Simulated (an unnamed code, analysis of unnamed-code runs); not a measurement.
# Migration in Y4S3N2 (C2/m): Cu_i hop between interstitial places, charge +1

Aim: the barrier of one jump in Y4S3N2 (C2/m) at charge +1: Cu_i hop between interstitial places. The model is a cell of 54 host atoms with 1 Cu put in; Cu is the atom that moves.

Main program and level: unnamed code; plane-wave PAW DFT, PBEsol; nudged elastic band between two relaxed defect structures at fixed charge in a uniform background.

### 1. Set-up

The cell holds 55 atoms: 24 Y, 18 S, 12 N and 1 Cu. Cell: a = 12.778 Å, b = 11.374 Å, c = 9.763 Å, α = 90.0°, β = 128.5°, γ = 90.0°. It derives from Y4S3N2 (space group C2/m). Nearest the centre at fractional (0.000, 0.667, 0.500): Cu55 at 1.21 Å, S50 at 2.23 Å, S47 at 2.23 Å, Y37 at 3.27 Å, Y19 at 3.27 Å, Y40 at 3.27 Å, Y22 at 3.27 Å, N51 at 3.46 Å. The cell carries charge +1.

Coordinates:

```xyz
55
Lattice="12.7781 0.0000 -0.0248 0.0000 11.3745 0.0000 -6.0606 0.0000 7.6537" Properties=species:S:1:pos:R:3 pbc="T T T"
Y    -0.6153    1.8957    4.9602
Y     5.7738    0.0000    4.9478
Y     0.9438    0.0000    2.6811
Y     7.3328    1.8957    2.6687
Y     4.6955    0.0000    1.0893
Y    11.0845    1.8957    1.0769
Y    -4.3670    1.8957    6.5520
Y     2.0220    0.0000    6.5396
S     0.0000    0.0000    0.0000
S     6.3891    1.8957   -0.0124
S    -2.5264    0.0000    5.9982
S     3.8626    1.8957    5.9858
S     2.8549    1.8957    1.6431
S     9.2440    0.0000    1.6307
N    -0.3467    1.8957    2.7567
N     6.0423    0.0000    2.7443
N     0.6752    0.0000    4.8846
N     7.0643    1.8957    4.8722
Y    -0.6153    5.6872    4.9602
Y     5.7738    3.7915    4.9478
Y     0.9438    3.7915    2.6811
Y     7.3328    5.6872    2.6687
Y     4.6955    3.7915    1.0893
Y    11.0845    5.6872    1.0769
Y    -4.3670    5.6872    6.5520
Y     2.0220    3.7915    6.5396
S     0.0000    3.7915    0.0000
S     6.3891    5.6872   -0.0124
S    -2.5264    3.7915    5.9982
S     3.8626    5.6872    5.9858
S     2.8549    5.6872    1.6431
S     9.2440    3.7915    1.6307
N    -0.3467    5.6872    2.7567
N     6.0423    3.7915    2.7443
N     0.6752    3.7915    4.8846
N     7.0643    5.6872    4.8722
Y    -0.6153    9.4787    4.9602
Y     5.7738    7.5830    4.9478
Y     0.9438    7.5830    2.6811
Y     7.3328    9.4787    2.6687
Y     4.6955    7.5830    1.0893
Y    11.0845    9.4787    1.0769
Y    -4.3670    9.4787    6.5520
Y     2.0220    7.5830    6.5396
S     0.0000    7.5830    0.0000
S     6.3891    9.4787   -0.0124
S    -2.5264    7.5830    5.9982
S     3.8626    9.4787    5.9858
S     2.8549    9.4787    1.6431
S     9.2440    7.5830    1.6307
N    -0.3467    9.4787    2.7567
N     6.0423    7.5830    2.7443
N     0.6752    7.5830    4.8846
N     7.0643    9.4787    4.8722
Cu   -1.8549    7.5830    3.5484
```

The cell's shortest repeat is 9.8 Å.

### 2. Relaxation of the start point, charge +1

The ends come first: from an unrelaxed start the top is counted from too high an energy, and the barrier comes out too low. Small random displacements break the symmetry of the ideal sites, so that the defect can distort if it gains by it. The charge of +1 is set by the electron count, and a uniform background keeps the cell neutral.

Input file qp1.start/input.yaml:

```yaml
crystal:
  lattice:
    - [12.77813411, 0.0, -0.02476517]
    - [0.0, 11.37446657, 0.0]
    - [-6.06062451, 0.0, 7.65368011]
  atoms:
    - { symbol: "Y", position: [0.25962613, 0.16666667, 0.64891759] }
    - { symbol: "Y", position: [0.75962613, 0.0, 0.64891759] }
    - { symbol: "Y", position: [0.24037387, 0.0, 0.35108241] }
    - { symbol: "Y", position: [0.74037387, 0.16666667, 0.35108241] }
    - { symbol: "Y", position: [0.43563346, 0.0, 0.14373378] }
    - { symbol: "Y", position: [0.93563346, 0.16666667, 0.14373378] }
    - { symbol: "Y", position: [0.06436654, 0.16666667, 0.85626622] }
    - { symbol: "Y", position: [0.56436654, 0.0, 0.85626622] }
    - { symbol: S, position: [0.0, 0.0, 0.0] }
    - { symbol: S, position: [0.5, 0.16666667, 0.0] }
    - { symbol: S, position: [0.17425595, 0.0, 0.78426088] }
    - { symbol: S, position: [0.67425595, 0.16666667, 0.78426088] }
    - { symbol: S, position: [0.32574405, 0.16666667, 0.21573912] }
    - { symbol: S, position: [0.82574405, 0.0, 0.21573912] }
    - { symbol: "N", position: [0.14391518, 0.16666667, 0.36064226] }
    - { symbol: "N", position: [0.64391518, 0.0, 0.36064226] }
    - { symbol: "N", position: [0.35608482, 0.0, 0.63935774] }
    - { symbol: "N", position: [0.85608482, 0.16666667, 0.63935774] }
    - { symbol: "Y", position: [0.25962613, 0.5, 0.64891759] }
    - { symbol: "Y", position: [0.75962613, 0.33333333, 0.64891759] }
    - { symbol: "Y", position: [0.24037387, 0.33333333, 0.35108241] }
    - { symbol: "Y", position: [0.74037387, 0.5, 0.35108241] }
    - { symbol: "Y", position: [0.43563346, 0.33333333, 0.14373378] }
    - { symbol: "Y", position: [0.93563346, 0.5, 0.14373378] }
    - { symbol: "Y", position: [0.06436654, 0.5, 0.85626622] }
    - { symbol: "Y", position: [0.56436654, 0.33333333, 0.85626622] }
    - { symbol: S, position: [0.0, 0.33333333, 0.0] }
    - { symbol: S, position: [0.5, 0.5, 0.0] }
    - { symbol: S, position: [0.17425595, 0.33333333, 0.78426088] }
    - { symbol: S, position: [0.67425595, 0.5, 0.78426088] }
    - { symbol: S, position: [0.32574405, 0.5, 0.21573912] }
    - { symbol: S, position: [0.82574405, 0.33333333, 0.21573912] }
    - { symbol: "N", position: [0.14391518, 0.5, 0.36064226] }
    - { symbol: "N", position: [0.64391518, 0.33333333, 0.36064226] }
    - { symbol: "N", position: [0.35608482, 0.33333333, 0.63935774] }
    - { symbol: "N", position: [0.85608482, 0.5, 0.63935774] }
    - { symbol: "Y", position: [0.25962613, 0.83333333, 0.64891759] }
    - { symbol: "Y", position: [0.75962613, 0.66666667, 0.64891759] }
    - { symbol: "Y", position: [0.24037387, 0.66666667, 0.35108241] }
    - { symbol: "Y", position: [0.74037387, 0.83333333, 0.35108241] }
    - { symbol: "Y", position: [0.43563346, 0.66666667, 0.14373378] }
    - { symbol: "Y", position: [0.93563346, 0.83333333, 0.14373378] }
    - { symbol: "Y", position: [0.06436654, 0.83333333, 0.85626622] }
    - { symbol: "Y", position: [0.56436654, 0.66666667, 0.85626622] }
    - { symbol: S, position: [0.0, 0.66666667, 0.0] }
    - { symbol: S, position: [0.5, 0.83333333, 0.0] }
    - { symbol: S, position: [0.17425595, 0.66666667, 0.78426088] }
    - { symbol: S, position: [0.67425595, 0.83333333, 0.78426088] }
    - { symbol: S, position: [0.32574405, 0.83333333, 0.21573912] }
    - { symbol: S, position: [0.82574405, 0.66666667, 0.21573912] }
    - { symbol: "N", position: [0.14391518, 0.83333333, 0.36064226] }
    - { symbol: "N", position: [0.64391518, 0.66666667, 0.36064226] }
    - { symbol: "N", position: [0.35608482, 0.66666667, 0.63935774] }
    - { symbol: "N", position: [0.85608482, 0.83333333, 0.63935774] }
    - { symbol: Cu, position: [0.074849, 0.666667, 0.46386] }
total_charge: 1
basis:
  ecutwfc: 420
  xc_grid: 2
hamiltonian:
  xc: pbesol
kpoints:
  mp_grid: { grid: [1, 1, 1], shift: [0.25, 0.25, 0.25] }
scf:
  occupations: { method: fixed }
  max_iter: 120
output:
  forces: true
relax:
  f_tol: 0.02
  max_steps: 70
  random_displacement: { amplitude: 0.03, seed: 3000 }
```

Run with:

```bash
$ dft run input.yaml --threads 32 --pin off --max-ram 84787MiB --backend cuda --events-out ev --progress --plain --runs-dir out --max-vram 78GiB
```

What it wrote:

```text
[...]
Engine: dft, aarch64-unknown-linux-gnu
[...]
Pseudopotential: Y, paw, valence charge 11, recommended cutoff 420 eV (normal), Y.paw
Pseudopotential: S, paw, valence charge 6, recommended cutoff 420 eV (normal), S.paw
Pseudopotential: N, paw, valence charge 5, recommended cutoff 420 eV (normal), N.paw
Pseudopotential: Cu, paw, valence charge 19, recommended cutoff 420 eV (normal), Cu.paw
Functional definition: PBEsol
[...]
Crystal: 55 atoms, lattice volume = 1110.713 Å³
Basis set: ecut = 420 eV, 21699 PW (Γ), exchange–correlation on 180×160×144 points (8 copies of the dense FFT grid, shifted against one another)
Bands: 280, of which v1, the nominal top of the filled ones, is band 225 counted from 1 (224 counted from 0)
[...]
SCF iter   2: F=—  HF=-118257.404274 eV  |F-HF|=—  |Δ(HF+E_count)|=   1.60e-1  Δρ=5.90e-3  dr2=2.99e-1  ethr=2.16e-4  ⟨swp⟩=3.0  Hψ=528  notcnv=0  defer=53
[...]
SCF iter   9: F=-118257.342906 eV  HF=-118257.342907 eV  |F-HF|=9.30e-7  |Δ(HF+E_count)|=   4.72e-6  Δρ=9.45e-6  dr2=1.69e-6  ethr=2.22e-9  ⟨swp⟩=4.0  Hψ=816  notcnv=0
SCF 1 converged in 9 iterations: F = -118257.342906 eV  dr2 = 1.69e-6
[...]
relax step   1: F+E_penalty+E_count = -118257.34290640 eV  Δ(F+E_penalty+E_count) = +0.000e0 eV  max|allowed force component| = 1.871e0 eV/Å  Δτ_max = 0.0000 Å  (9 SCF iters, dr2 threshold 1.00e-5 eV, [...]
[...]
SCF iter   1: F=—  HF=-118258.320048 eV  |F-HF|=—  |Δ(HF+E_count)|=         —  Δρ=9.11e-3  dr2=1.13e0  ethr=2.44e-4  ⟨swp⟩=1.0  Hψ=806  notcnv=0  defer=53
[...]
SCF 8 converged in 6 iterations: F = -118258.647481 eV  dr2 = 3.78e-8
[...]
SCF converged after 6 iterations
[...]
--- Relaxed structure (8 steps of the walk, 8 accepted, 0 SCFs on fresh bases) ---
[...]
```

It took 4.7 s on 1 × NVIDIA GB200 with 32 threads of Arm Neoverse V2, shared host; peak memory 1.5 GiB.

Relaxation path:

| step | energy less that of the first step (eV) | largest force component (eV/Å) |
| --- | --- | --- |
| 1 | 0.0000 | 1.8710 |
| 2 | -0.7286 | 1.0184 |
| 3 | -1.1860 | 0.3523 |
| 4 | -1.2672 | 0.2562 |
| 5 | -1.2903 | 0.1451 |
| 6 | -1.3030 | 0.0420 |
| 7 | -1.3042 | 0.0217 |
| 8 | -1.3046 | 0.0087 |

The atoms that moved most (Å, from the sites as typed, ahead of the random displacement, the mean shift of all atoms taken out):

| atom | dx | dy | dz | length |
| --- | --- | --- | --- | --- |
| S47 | -0.068 | 0.003 | -0.463 | 0.468 |
| Cu55 | 0.005 | -0.010 | -0.340 | 0.341 |
| N33 | -0.149 | 0.148 | 0.057 | 0.218 |
| N51 | -0.145 | -0.146 | 0.055 | 0.213 |
| Y19 | 0.040 | -0.011 | 0.089 | 0.099 |
| Y37 | 0.039 | 0.013 | 0.087 | 0.096 |
| Y24 | -0.014 | -0.012 | -0.089 | 0.091 |
| Y42 | -0.014 | 0.009 | -0.086 | 0.088 |

Neighbours of Cu55 at the end:

| atom | distance (Å) |
| --- | --- |
| N33 | 2.238 |
| S50 | 2.253 |
| N51 | 2.258 |
| S47 | 2.443 |
| Y39 | 2.871 |
| Y24 | 2.905 |
| Y42 | 2.914 |
| Y19 | 2.935 |
| Y37 | 2.947 |

Numbers from this step:

```yaml
free_energy: -118258.6475 eV
r_m_s_move_of_the_farther_half_of_the_atoms: 0.02678 Å
largest_move_from_the_ideal_geometry_of_this_structure_a_common_shift_of_the_far_atoms_taken_out: 0.4841 Å
```

The relaxation gained 1.305 eV and ended with a largest force component of 0.0087 eV/Å.

### 3. Relaxation of the end point, charge +1

The end point is relaxed in the same cell and settings, so that the two energies compare. Atoms more than 3.2 Å from the middle of the hop start where the first relaxation left them, the nearer ones on or close to their ideal places, with small random displacements.

Input file qp1.end/input.yaml:

```yaml
crystal:
  lattice:
    - [12.77813411, 0.0, -0.02476517]
    - [0.0, 11.37446657, 0.0]
    - [-6.06062451, 0.0, 7.65368011]
  atoms:
    - { symbol: "Y", position: [0.2597417, 0.1668107, 0.64893768] }
    - { symbol: "Y", position: [0.75902409, 0.00142716, 0.64864518] }
    - { symbol: "Y", position: [0.23745617, -0.00109585, 0.35044268] }
    - { symbol: "Y", position: [0.74186598, 0.16653487, 0.35163018] }
    - { symbol: "Y", position: [0.43575903, 0.00070103, 0.14575642] }
    - { symbol: "Y", position: [0.93415382, 0.16657403, 0.14191051] }
    - { symbol: "Y", position: [0.06614639, 0.16678667, 0.85724722] }
    - { symbol: "Y", position: [0.56539812, 0.00109279, 0.85634397] }
    - { symbol: S, position: [0.00144377, -0.00075138, 0.00098412] }
    - { symbol: S, position: [0.4998333, 0.16670383, -0.00033221] }
    - { symbol: S, position: [0.17587495, 0.00043975, 0.78442294] }
    - { symbol: S, position: [0.67380714, 0.16669789, 0.78257091] }
    - { symbol: S, position: [0.32766924, 0.16665117, 0.22378985] }
    - { symbol: S, position: [0.82604802, -0.0003961, 0.21496174] }
    - { symbol: "N", position: [0.14401343, 0.16658166, 0.35885039] }
    - { symbol: "N", position: [0.64478643, 0.00063478, 0.35998258] }
    - { symbol: "N", position: [0.3559575, -0.00018175, 0.63799939] }
    - { symbol: "N", position: [0.8575265, 0.16676223, 0.6416084] }
    - { symbol: "Y", position: [0.26757242, 0.49905191, 0.65886113] }
    - { symbol: "Y", position: [0.75896136, 0.33229012, 0.64862392] }
    - { symbol: "Y", position: [0.2374077, 0.33407429, 0.35031898] }
    - { symbol: "Y", position: [0.74278542, 0.49747358, 0.3538692] }
    - { symbol: "Y", position: [0.43573159, 0.33235695, 0.14573431] }
    - { symbol: "Y", position: [0.92827447, 0.49898342, 0.13036386] }
    - { symbol: "Y", position: [0.06278319, 0.50044912, 0.8492768] }
    - { symbol: "Y", position: [0.56533945, 0.33245176, 0.85611894] }
    - { symbol: S, position: [0.00138549, 0.33414254, 0.00091041] }
    - { symbol: S, position: [0.50314749, 0.50059104, 0.00415803] }
    - { symbol: S, position: [0.17564619, 0.33294461, 0.78416073] }
    - { symbol: S, position: [0.67140614, 0.49951643, 0.7789306] }
    - { symbol: S, position: [0.32319285, 0.50078541, 0.21244688] }
    - { symbol: S, position: [0.82580783, 0.33378505, 0.21463569] }
    - { symbol: "N", position: [0.13497753, 0.51304741, 0.36625223] }
    - { symbol: "N", position: [0.64472868, 0.33261254, 0.35992607] }
    - { symbol: "N", position: [0.35584772, 0.33368028, 0.63779665] }
    - { symbol: "N", position: [0.85456788, 0.49884109, 0.64022559] }
    - { symbol: "Y", position: [0.26729293, 0.8344842, 0.65849675] }
    - { symbol: "Y", position: [0.75960356, 0.66690985, 0.64954243] }
    - { symbol: "Y", position: [0.24532361, 0.6665499, 0.35523764] }
    - { symbol: "Y", position: [0.74279188, 0.8355562, 0.35391489] }
    - { symbol: "Y", position: [0.44129612, 0.66653988, 0.14864405] }
    - { symbol: "Y", position: [0.9284254, 0.83414081, 0.13071366] }
    - { symbol: "Y", position: [0.06289503, 0.83331048, 0.84972142] }
    - { symbol: "Y", position: [0.56847842, 0.66681919, 0.85881419] }
    - { symbol: S, position: [0.00241738, 0.66672168, -0.00337351] }
    - { symbol: S, position: [0.50310954, 0.83269877, 0.0041305] }
    - { symbol: S, position: [0.17425595, 0.66666667, 0.78426088] }
    - { symbol: S, position: [0.67144231, 0.83385956, 0.77894022] }
    - { symbol: S, position: [0.32335265, 0.83250899, 0.21267776] }
    - { symbol: S, position: [0.82574405, 0.66666667, 0.21573912] }
    - { symbol: "N", position: [0.13522745, 0.82053752, 0.36611077] }
    - { symbol: "N", position: [0.64581558, 0.66660334, 0.36099769] }
    - { symbol: "N", position: [0.36353731, 0.66675543, 0.64497586] }
    - { symbol: "N", position: [0.85463414, 0.83459096, 0.64031944] }
    - { symbol: Cu, position: [-0.0748, 0.6667, 0.5361] }
total_charge: 1
basis:
  ecutwfc: 420
  xc_grid: 2
hamiltonian:
  xc: pbesol
kpoints:
  mp_grid: { grid: [1, 1, 1], shift: [0.25, 0.25, 0.25] }
scf:
  occupations: { method: fixed }
  max_iter: 120
output:
  forces: true
relax:
  f_tol: 0.02
  max_steps: 70
  random_displacement: { amplitude: 0.01, seed: 3000 }
```

What it wrote:

```text
[...]
Crystal: 55 atoms, lattice volume = 1110.713 Å³
Basis set: ecut = 420 eV, 21699 PW (Γ), exchange–correlation on 180×160×144 points (8 copies of the dense FFT grid, shifted against one another)
Bands: 280, of which v1, the nominal top of the filled ones, is band 225 counted from 1 (224 counted from 0)
[...]
SCF iter   2: F=—  HF=-118257.170865 eV  |F-HF|=—  |Δ(HF+E_count)|=   1.66e-1  Δρ=5.87e-3  dr2=2.97e-1  ethr=2.22e-4  ⟨swp⟩=2.0  Hψ=527  notcnv=0  defer=53
[...]
SCF iter   9: F=-118257.110122 eV  HF=-118257.110124 eV  |F-HF|=1.59e-6  |Δ(HF+E_count)|=   5.82e-6  Δρ=1.22e-5  dr2=2.64e-6  ethr=2.22e-9  ⟨swp⟩=4.0  Hψ=824  notcnv=0
SCF 1 converged in 9 iterations: F = -118257.110122 eV  dr2 = 2.64e-6
[...]
relax step   1: F+E_penalty+E_count = -118257.11012194 eV  Δ(F+E_penalty+E_count) = +0.000e0 eV  max|allowed force component| = 1.410e0 eV/Å  Δτ_max = 0.0000 Å  (9 SCF iters, dr2 threshold 1.00e-5 eV, [...]
[...]
SCF 8 converged in 6 iterations: F = -118258.647476 eV  dr2 = 8.40e-8
[...]
SCF converged after 6 iterations
[...]
--- Relaxed structure (8 steps of the walk, 8 accepted, 0 SCFs on fresh bases) ---
[...]
```

The job ended after 5 s (1 × NVIDIA GB200 with 32 threads; peak memory 1.5 GiB; 23 s of CPU time).

Step by step:

| step | energy less that of the first step (eV) | largest force component (eV/Å) |
| --- | --- | --- |
| 1 | 0.0000 | 1.4100 |
| 2 | -1.0569 | 0.8279 |
| 3 | -1.4424 | 0.4260 |
| 4 | -1.5139 | 0.1987 |
| 5 | -1.5311 | 0.0898 |
| 6 | -1.5351 | 0.0536 |
| 7 | -1.5367 | 0.0276 |
| 8 | -1.5374 | 0.0080 |

The atoms that moved most (Å, from the sites as typed, ahead of the random displacement):

| atom | dx | dy | dz | length |
| --- | --- | --- | --- | --- |
| S50 | 0.070 | -0.003 | 0.465 | 0.470 |
| Cu55 | -0.002 | 0.013 | 0.339 | 0.339 |
| N54 | 0.177 | -0.163 | -0.063 | 0.249 |
| N33 | 0.175 | -0.162 | -0.063 | 0.247 |
| N51 | 0.172 | 0.158 | -0.061 | 0.241 |
| N36 | 0.171 | 0.159 | -0.061 | 0.241 |
| Y42 | -0.006 | -0.014 | 0.141 | 0.142 |
| Y24 | -0.005 | 0.012 | 0.140 | 0.140 |

Neighbours of Cu55 at the end:

| atom | distance (Å) |
| --- | --- |
| N54 | 2.235 |
| S47 | 2.252 |
| N36 | 2.263 |
| S50 | 2.440 |
| Y38 | 2.873 |
| Y43 | 2.905 |
| Y25 | 2.917 |
| Y40 | 2.932 |
| Y22 | 2.948 |

Read from the output:

```
free energy                                                                                       : -118258.6475 eV
r.m.s. move of the farther half of the atoms                                                      : 0.02640 Å
largest move from the ideal geometry of this structure, a common shift of the far atoms taken out : 0.4841 Å
```

The relaxation gained 1.537 eV and ended with a largest force component of 0.0080 eV/Å. The end lies within 1 meV of the start.

[end of part 1 of 3]

[Logs are printed without paths, hosts, clocks, repeated set-up lines and the standing remarks that a program may print on its own settings, such as how far it seeks lower states.]

[Hosts, paths, dates, database ids (printed as entryN), source tags and the programs' standing remarks are cut or masked in the printed files.]
